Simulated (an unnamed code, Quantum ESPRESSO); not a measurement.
# Charging Pt(111), 4 layers, one monolayer of Li on fcc sites, part 2 of 6

Aim: potential against charge for Pt(111), 4 layers, one monolayer of Li on fcc sites facing a metal electrode, and the capacitance that follows.

Quantum ESPRESSO 7.5; plane-wave DFT, PBE, GBRV ultrasoft pseudopotentials; geometry by the unnamed code with PAW datasets.

So far. Step 2 (Geometry from the unnamed code): The relaxation lowers the energy by 18 meV an atom. Held were the atoms numbered 1 and 2; the forces quoted are those on the free ones.

## Step 3: Self-consistent run, with startingpot = atomic

A first try, with the settings that serve most slabs.

Level of this step: plane-wave DFT, PBE, GBRV ultrasoft pseudopotentials (Quantum ESPRESSO 7.5).

q0.try.in reads:

```
&control
  prefix = 'q0'
  outdir = './out'
  pseudo_dir = './pseudo'
  calculation = 'scf'
  tprnfor = .true.
/
&system
  ibrav = 0
  nat = 5
  ntyp = 2
  ecutwfc = 40
  ecutrho = 200
  occupations = 'smearing'
  smearing = 'mv'
  degauss = 0.02
  assume_isolated = 'esm'
  esm_bc = 'bc3'
  tot_charge = -0.02
/
&electrons
  conv_thr = 1e-08
  mixing_beta = 0.4
  electron_maxstep = 120
  mixing_mode = 'local-TF'
/
ATOMIC_SPECIES
  Pt  195.0840  pt_pbe_v1.4.uspp.F.UPF
  Li  6.9400  li_pbe_v1.4.uspp.F.UPF
CELL_PARAMETERS angstrom
  2.77185858225975 0.00000000002887 0.00000000000000
  1.38592929110487 2.40049994794929 0.00000000000000
  0.00000000000000 0.00000000000000 24.78963916570000
ATOMIC_POSITIONS crystal
  Pt  -0.000000000000 -0.000000000000 -0.142660902387
  Pt  0.333333333333 0.333333333333 -0.051364169887
  Pt  0.666666666667 0.666666666667 0.042736471818
  Pt  -0.000000000000 -0.000000000000 0.140039604566
  Li  0.333333333333 0.333333333333 0.219321961763
K_POINTS automatic
  12 12 1 0 0 0
```

Launch:

```
$ OMP_NUM_THREADS=1 mpirun -n 4 pw.x -nk 4 -in q0.try.in > q0.try.out
```

Output:

```text
Program PWSCF v.7.5 starts
[citation notice left out]

     Parallel version (MPI & OpenMP), running on       4 processor cores
     Number of MPI processes:                 4
     Threads/MPI process:                     1

     MPI processes distributed on     1 nodes
[...]
Current dimensions of program PWSCF are:
     Max number of different atomic species (ntypx) = 10
     Max number of k-points (npk) =  40000
     Max angular momentum in pseudopotentials (lmaxx) =  4
     Message from routine setup:
     using ibrav=0 with symmetry is DISCOURAGED, use correct ibrav instead

     K-points division:     npool     =       4
     Subspace diagonalization in iterative solution of the eigenvalue problem:
     a serial algorithm will be used

     G-vector sticks info
     --------------------
     sticks:   dense  smooth     PW     G-vecs:    dense   smooth      PW
     Sum         379     301     97                53161    38061    7007

     Using Slab Decomposition

     bravais-lattice index     =            0
     lattice parameter (alat)  =       5.2381  a.u.
     unit-cell volume          =    1113.1138 (a.u.)^3
     number of atoms/cell      =            5
     number of atomic types    =            2
     number of electrons       =        67.02
     number of Kohn-Sham states=           40
     kinetic-energy cutoff     =      40.0000  Ry
     charge density cutoff     =     200.0000  Ry
     scf convergence threshold =      1.0E-08
     mixing beta               =       0.4000
     number of iterations used =            8  local-TF  mixing
     Exchange-correlation=  SLA  PW   PBX  PBC
                           (   1   4   3   4   0   0   0)

     Effective Screening Medium Method
     =================================
     Boundary Conditions: Vacuum-Slab-Metal
     total charge in unit cell        =  -0.0200
     grid points for fit at edges     =        4

[...]
PseudoPot. # 1 for Pt read from file:
     ./pseudo/pt_pbe_v1.4.uspp.F.UPF
     Pseudo is Ultrasoft + core correction, Zval = 16.0
     Generated by new atomic code, or converted to UPF format
     Using radial grid of  985 points,  6 beta functions with:
                l(1) =   0
                l(2) =   0
                l(3) =   1
                l(4) =   1
                l(5) =   2
                l(6) =   2
     Q(r) pseudized with  8 coefficients,  rinner =    1.300   1.300   1.300
                                                       1.300   1.300

     PseudoPot. # 2 for Li read from file:
     ./pseudo/li_pbe_v1.4.uspp.F.UPF
     Pseudo is Ultrasoft, Zval =  3.0
     Generated by new atomic code, or converted to UPF format
     Using radial grid of  751 points,  5 beta functions with:
                l(1) =   0
                l(2) =   0
                l(3) =   0
                l(4) =   1
                l(5) =   1
     Q(r) pseudized with 10 coefficients,  rinner =    1.150   1.150   1.150

     atomic species   valence    mass     pseudopotential
     Pt               16.00   195.08400     Pt( 1.00)
     Li                3.00     6.94000     Li( 1.00)

      6 Sym. Ops. (no inversion) found

   Cartesian axes

     site n.     atom                  positions (alat units)
         1        Pt     tau(   1) = (  -0.0000000  -0.0000000  -1.2758632  )
         2        Pt     tau(   2) = (   0.5000000   0.2886751  -0.4593666  )
         3        Pt     tau(   3) = (   1.0000000   0.5773503   0.3822063  )
         4        Pt     tau(   4) = (   0.0000000   0.0000000   1.2524201  )
         5        Li     tau(   5) = (   0.5000000   0.2886751   1.9614681  )

     number of k points=    19  Marzari-Vanderbilt smearing, width (Ry)=  0.0200
                       cart. coord. in units 2pi/alat
        k(    1) = (   0.0000000   0.0000000   0.0000000), wk =   0.0138889
        k(    2) = (  -0.0000000   0.0962250   0.0000000), wk =   0.0833333
[...]
k(   19) = (   0.3333333  -0.5773503   0.0000000), wk =   0.0277778

     Dense  grid:    53161 G-vectors     FFT dimensions: (  24,  24, 216)

     Smooth grid:    38061 G-vectors     FFT dimensions: (  24,  24, 192)

     Initial potential from superposition of free atoms

     starting charge      64.5492, renormalised to      67.0200

     negative rho (up, down):  7.486E-01 0.000E+00
     Starting wfcs are   53 randomized atomic wfcs

     Self-consistent Calculation

     iteration #  1     ecut=    40.00 Ry     beta= 0.40
     Davidson diagonalization with overlap
     c_bands:  4 eigenvalues not converged
     c_bands:  2 eigenvalues not converged
     c_bands:  1 eigenvalues not converged
     c_bands:  3 eigenvalues not converged
     ethr =  1.00E-02,  avg # of iterations = 33.8

     negative rho (up, down):  1.793E+00 0.000E+00

     total energy              =    -357.47800690 Ry
     estimated scf accuracy    <    3132.02184842 Ry

     iteration #  2     ecut=    40.00 Ry     beta= 0.40
[...]
c_bands:  5 eigenvalues not converged
[...]
negative rho (up, down):  1.412E+00 0.000E+00

[...]
total energy              =   -1373.66248010 Ry
     estimated scf accuracy    <   16989.56419333 Ry

[...]
iteration # 10     ecut=    40.00 Ry     beta= 0.40
[...]
negative rho (up, down):  8.549E+01 0.000E+00

[...]
total energy              =   26382.27285501 Ry
     estimated scf accuracy    <   24767.43301480 Ry

     iteration # 11     ecut=    40.00 Ry     beta= 0.40
[...]
[MPI's abort notice left out]
--------------------------------------------------------------------------

"abort". This may have caused other processes in the application to be
terminated by signals sent by prterun (as reported here).
--------------------------------------------------------------------------
```

This try failed: “exit 1”.

The message is a late symptom: the SCF loop had diverged, with an estimated accuracy of 2.48e+04 Ry in its last cycle.

## Step 4: Self-consistent run

A plain periodic run, loosely converged, makes a sound starting density. Its levels are not used.

q0.pre.in is the input of step 3 with these lines changed:

```diff
@@ -1,3 +1,3 @@
 &control
-  prefix = 'q0'
+  prefix = 'q0.pre'
   outdir = './out'
@@ -16,8 +16,5 @@
   degauss = 0.02
-  assume_isolated = 'esm'
-  esm_bc = 'bc3'
-  tot_charge = -0.02
 /
 &electrons
-  conv_thr = 1e-08
+  conv_thr = 1e-05
   mixing_beta = 0.4
```

Launch:

```
$ OMP_NUM_THREADS=1 mpirun -n 4 pw.x -nk 4 -in q0.pre.in > q0.pre.out
```

Output:

```text
[banner, memory and clock lines left out]
Program PWSCF v.7.5 starts
[citation notice left out]

[...]
Message from routine setup:
[...]
bravais-lattice index     =            0
     lattice parameter (alat)  =       5.2381  a.u.
     unit-cell volume          =    1113.1138 (a.u.)^3
     number of atoms/cell      =            5
     number of atomic types    =            2
     number of electrons       =        67.00
     number of Kohn-Sham states=           41
     kinetic-energy cutoff     =      40.0000  Ry
     charge density cutoff     =     200.0000  Ry
     scf convergence threshold =      1.0E-05
     mixing beta               =       0.4000
     number of iterations used =            8  local-TF  mixing
     Exchange-correlation=  SLA  PW   PBX  PBC
                           (   1   4   3   4   0   0   0)

[...]
PseudoPot. # 1 for Pt read from file:
     ./pseudo/pt_pbe_v1.4.uspp.F.UPF
     Pseudo is Ultrasoft + core correction, Zval = 16.0
     Generated by new atomic code, or converted to UPF format
     Using radial grid of  985 points,  6 beta functions with:
                l(1) =   0
                l(2) =   0
                l(3) =   1
                l(4) =   1
                l(5) =   2
                l(6) =   2
     Q(r) pseudized with  8 coefficients,  rinner =    1.300   1.300   1.300
                                                       1.300   1.300

     PseudoPot. # 2 for Li read from file:
     ./pseudo/li_pbe_v1.4.uspp.F.UPF
     Pseudo is Ultrasoft, Zval =  3.0
     Generated by new atomic code, or converted to UPF format
     Using radial grid of  751 points,  5 beta functions with:
                l(1) =   0
                l(2) =   0
                l(3) =   0
                l(4) =   1
                l(5) =   1
     Q(r) pseudized with 10 coefficients,  rinner =    1.150   1.150   1.150

     atomic species   valence    mass     pseudopotential
     Pt               16.00   195.08400     Pt( 1.00)
     Li                3.00     6.94000     Li( 1.00)

      6 Sym. Ops. (no inversion) found

[...]
number of k points=    19  Marzari-Vanderbilt smearing, width (Ry)=  0.0200
[...]
Dense  grid:    53161 G-vectors     FFT dimensions: (  24,  24, 216)

     Smooth grid:    38061 G-vectors     FFT dimensions: (  24,  24, 192)

     Initial potential from superposition of free atoms

     starting charge      64.5492, renormalised to      67.0000

     negative rho (up, down):  7.484E-01 0.000E+00
     Starting wfcs are   53 randomized atomic wfcs

     Self-consistent Calculation

     iteration #  1     ecut=    40.00 Ry     beta= 0.40
     Davidson diagonalization with overlap
     ethr =  1.00E-02,  avg # of iterations =  9.4

     negative rho (up, down):  9.165E-01 0.000E+00

     total energy              =    -831.98617895 Ry
     estimated scf accuracy    <    2121.94163689 Ry

     iteration #  2     ecut=    40.00 Ry     beta= 0.40
[...]
negative rho (up, down):  1.012E+00 0.000E+00

[...]
total energy              =    -856.85921949 Ry
     estimated scf accuracy    <     111.12419097 Ry

     iteration #  3     ecut=    40.00 Ry     beta= 0.40
[...]
negative rho (up, down):  9.904E-01 0.000E+00

[...]
total energy              =    -857.16501315 Ry
     estimated scf accuracy    <      16.97052936 Ry

     iteration #  4     ecut=    40.00 Ry     beta= 0.40
[...]
negative rho (up, down):  9.185E-01 0.000E+00

[...]
total energy              =    -857.34346447 Ry
     estimated scf accuracy    <       2.47590993 Ry

     iteration #  5     ecut=    40.00 Ry     beta= 0.40
[...]
negative rho (up, down):  9.141E-01 0.000E+00

[...]
total energy              =    -858.02925885 Ry
     estimated scf accuracy    <      12.54743165 Ry

     iteration #  6     ecut=    40.00 Ry     beta= 0.40
[...]
negative rho (up, down):  9.173E-01 0.000E+00

[...]
total energy              =    -858.04264002 Ry
     estimated scf accuracy    <      11.59953658 Ry

[...]
iteration # 25     ecut=    40.00 Ry     beta= 0.40
[...]
negative rho (up, down):  6.919E-01 0.000E+00

[...]
total energy              =    -857.23394251 Ry
     estimated scf accuracy    <       0.00012823 Ry

     iteration # 26     ecut=    40.00 Ry     beta= 0.40
[...]
negative rho (up, down):  6.914E-01 0.000E+00

[...]
total energy              =    -857.23394301 Ry
     estimated scf accuracy    <       0.00003931 Ry

     iteration # 27     ecut=    40.00 Ry     beta= 0.40
[...]
negative rho (up, down):  6.910E-01 0.000E+00

[...]
total energy              =    -857.23393752 Ry
     estimated scf accuracy    <       0.00001186 Ry

     iteration # 28     ecut=    40.00 Ry     beta= 0.40
[...]
negative rho (up, down):  6.906E-01 0.000E+00

[...]
End of self-consistent calculation

          k = 0.0000 0.0000 0.0000 (  4703 PWs)   bands (ev):

   -46.8367 -46.6189 -46.6189 -46.5734 -46.5073 -46.5073 -46.4430 -46.4430
   -46.3775 -46.2644 -46.2644 -46.1407 -40.0390  -3.4903  -2.4026  -1.3603
    -1.0766   1.9336   2.1260   2.4043   2.4043   2.5904   2.5904   2.6842
     2.7279   2.7279   2.8977   2.8977   3.9547   4.4714   4.4714   4.7334
     4.7334   5.2914   5.2914   5.6333   5.8567   5.8567   6.2842   9.2929
    10.2958

          k =-0.0000 0.0962 0.0000 (  4755 PWs)   bands (ev):

   -46.8315 -46.6465 -46.6252 -46.5695 -46.5312 -46.5134 -46.4668 -46.4489
   -46.3755 -46.2883 -46.2704 -46.1384 -40.0366  -3.2440  -2.1582  -1.1117
    -0.8416   1.8919   2.0448   2.2516   2.4268   2.5827   2.6008   2.6706
     2.7431   2.8654   2.9027   3.0690   3.5744   4.2938   4.3425   4.6990
     4.7297   4.9719   5.2912   5.4961   5.8676   6.2526   7.3888   9.4746
    10.4813

[...]
the Fermi energy is     5.9426 ev

!    total energy              =    -857.23393447 Ry
     estimated scf accuracy    <       0.00000262 Ry
     smearing contrib. (-TS)   =      -0.00012641 Ry
     internal energy E=F+TS    =    -857.23380806 Ry

     The total energy is F=E-TS. E is the sum of the following terms:
     one-electron contribution =   -6923.04134540 Ry
     hartree contribution      =    3480.73281721 Ry
     xc contribution           =    -230.96054313 Ry
     ewald contribution        =    2816.03526326 Ry

     convergence has been achieved in  28 iterations

     negative rho (up, down):  6.906E-01 0.000E+00

     Forces acting on atoms (cartesian axes, Ry/au):

     atom    1 type  1   force =    -0.00000000   -0.00000000   -0.01795883
     atom    2 type  1   force =     0.00000000    0.00000000    0.01993937
     atom    3 type  1   force =    -0.00000000   -0.00000000   -0.00125405
     atom    4 type  1   force =     0.00000000    0.00000000   -0.00011126
     atom    5 type  2   force =    -0.00000000   -0.00000000   -0.00061523

     Total force =     0.026871     Total SCF correction =     0.009744
     SCF correction compared to forces is large: reduce conv_thr to get better values

[...]
```

This step gave:

| Quantity | Value |
| --- | --- |
| free energy | -11663.2618 eV |
| Fermi energy | 5.943 eV |

(Continued in part 3 of 6.)

[Logs are printed without paths, hosts, clocks, repeated set-up lines and the standing remarks that a program may print on its own settings, such as how far it seeks lower states.]

[Hosts, paths, dates, database ids (printed as entryN), source tags and the programs' standing remarks are cut or masked in the printed files.]

[Maps of the electrostatic potential energy from the unnamed code leave out the sawtooth potential of an applied field or a dipole correction, so their vacuum need not be flat; planar profiles and work functions include it.]
